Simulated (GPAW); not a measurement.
## K chain with a Ti atom bridging one bond: current against bias, fitted and tested on a withheld row

System: K chain with a Ti atom bridging one bond, 10 K and 1 Ti in the cell. Cell as run: a = 9.000, b = 9.000, c = 41.200 Å, angles 90.0, 90.0, 90.0°, 11 atoms. From the study “Ballistic transport through a K chain with a Ti atom bridging one bond, cheap and dear”.

Method: GPAW LCAO, PAW setups; Landauer transmission from Green's functions with principal layers (ASE), zero bias; GPAW LCAO, PAW setups; Landauer transmission from Green's functions with principal layers (ASE), zero bias (GPAW 26.7.0). Settings shared by all rows: DZP basis, PBE, grid spacing 0.2 Å, smearing width 0.1 eV, energies (-2, 2, 0.05) eV, broadening 0.0001 eV, 1×1×2 SCF mesh, 9 k-points along the leads, period 12.3 Å, temperature 300 K. The geometry was built from estimated bond lengths and not relaxed, so the numbers describe this model structure. The run had no spin polarisation, so a magnetic state, which chains and small molecules with open shells often have, wasn't tested. The currents use the zero-bias T(E) throughout, which holds only while the bias is small against the distance to the nearest feature. Within about eight thermal energies of the Fermi level ln T(E) bends sharply from one computed energy to the next, or the lead's channel count changes, so the thermal averages, above all the thermopower, rest on an interpolation that may be rough.

Current through one cell, from the zero-bias transmission. not self-consistent under bias; the bias window is split evenly.

The table, with one value held back:

```csv
bias (V),current (μA)
0.1,5.08
0.2,9.90
0.5,23.59
1,?
1.5,46.07
2,49.39
```

Q: Choose a law, fit it, and give the withheld current (bias = 1 V).

**Law.** With a transmission fixed at zero bias and a window split evenly, the current is odd in the bias: the first term is the conductance and the next ones follow the change of the transmission across the window. In symbols, I = c1 V + c3 V³ + c5 V⁵, with current in μA.

**Fit.** Least squares on 5 rows gives c1 = 50.0002, c3 = -11.4602 and c5 = 1.2835.

```csv
bias (V),computed,fit,computed − fit
0.1,5.08,4.989,0.091
0.2,9.90,9.909,-0.009
0.5,23.59,23.608,-0.018
1.5,46.07,46.069,0.001
2,49.39,49.391,-0.001
```

In this fit the linear term is a conductance of 0.645 G₀ (G₀ = 77.48 μS).

**Prediction.** At bias = 1 V the law predicts 39.823 μA. The computed value is 40.75 μA, 0.927 above the prediction (2.3 % of it). The row lies between fitted rows, so this is an interpolation. The miss is 22 times the rms residual of the fit, 0.042.

So the prediction fails: the law follows the fitted rows but not this one.

Measured cost: 2.8 min on 1 thread of Arm Neoverse V1, shared host (GPAW, transmission, PBE, LCAO, K10Ti, 11 atoms, k-mesh 1×1×2, basis dzp, transverse mesh 1×1).

[Logs are printed without paths, hosts, clocks, repeated set-up lines and the standing remarks that a program may print on its own settings, such as how far it seeks lower states.]

[Hosts, paths, dates, database ids (printed as entryN), source tags and the programs' standing remarks are cut or masked in the printed files.]
